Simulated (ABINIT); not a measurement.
Entries from a set of simulations; values are calculated unless marked as measured.

```cif
data_cdh2
_symmetry_space_group_name_H-M 'Fm-3m'
_symmetry_Int_Tables_number 225
_cell_length_a 4.9656
_cell_length_b 4.9656
_cell_length_c 4.9656
_cell_angle_alpha 90.000
_cell_angle_beta 90.000
_cell_angle_gamma 90.000
_cell_volume 122.44
loop_
_atom_site_label
_atom_site_type_symbol
_atom_site_symmetry_multiplicity
_atom_site_Wyckoff_symbol
_atom_site_fract_x
_atom_site_fract_y
_atom_site_fract_z
_atom_site_occupancy
Cd1 Cd 4 a 0.00000 0.00000 0.00000 1
H1 H 8 c 0.25000 0.75000 0.75000 1
_calc_subject 'CdH2 (Fm-3m): zone-centre phonons'
_calc_method 'DFT LDA, scalar-relativistic, plane waves, PseudoDojo norm-conserving pseudopotentials'
_calc_program 'ABINIT 10.8.3'
_calc_settings_of_one_run 'cutoff 47 Ha, 12×12×12 k-mesh, nonlocal form Legendre, Gaussian occupations, smearing width 0.01 Ha, q point (0, 0, 0), tolvrs 1.00e-10'
_calc_notes 'The structure was built from a prototype and need not be the compound’s stable phase. These are harmonic frequencies at zero temperature: anharmonic shifts and linewidths and thermal expansion are left out. In a metal the frequencies hang on the k mesh and the smearing, most of all near Kohn anomalies.'
_calc_space_group_after_relaxation 'Fm-3m'
_calc_volume_per_atom '10.2 Å³'
_calc_highest_optical_zone_centre_mode_no_lo_to_term '644.6 cm⁻¹'
_calc_lowest_optical_zone_centre_mode '-205.6 cm⁻¹'
_calc_imaginary_optical_modes_at_the_zone_centre_no_q_mesh_in_this_session 'yes'
```

Measured cost of this study's runs, whether or not they are used above (ABINIT, LDA, CdH2, 3 atoms), on shared hosts:

| run | k-mesh | cutoff | hardware | runs | wall time |
| --- | --- | --- | --- | --- | --- |
| single point | 6×6×6 | 47 Ha | 4 MPI ranks of Arm Neoverse V1 | 1 | 14 s |
| relax cell and atoms | 6×6×6 | 46 Ha | 4 MPI ranks of Arm Neoverse V1 | 2 | 14 s to 2.2 min each |
| relax cell and atoms | 10×10×10 | 57 Ha | 4 MPI ranks of Arm Neoverse V1 | 1 | 2.1 min |
| single point | 12×12×12 | 47 Ha | 4 MPI ranks of Arm Neoverse V1 | 1 | 57 s |
| zone-centre linear response | 12×12×12 | 47 Ha | 4 MPI ranks of Arm Neoverse V1 | 1 | 8 min |
| zone-centre analysis | 12×12×12 | 47 Ha | 1 thread of Arm Neoverse V1 | 2 | 0.51 s each |

Each time is that of one step. Some steps read the files of earlier runs, which need not all be listed here.

[Host names and launcher messages were left out of these logs when they were recorded.]

[Logs are printed without paths, hosts, clocks, repeated set-up lines and the standing remarks that a program may print on its own settings, such as how far it seeks lower states.]

[Hosts, paths, dates, database ids (printed as entryN), source tags and the programs' standing remarks are cut or masked in the printed files.]
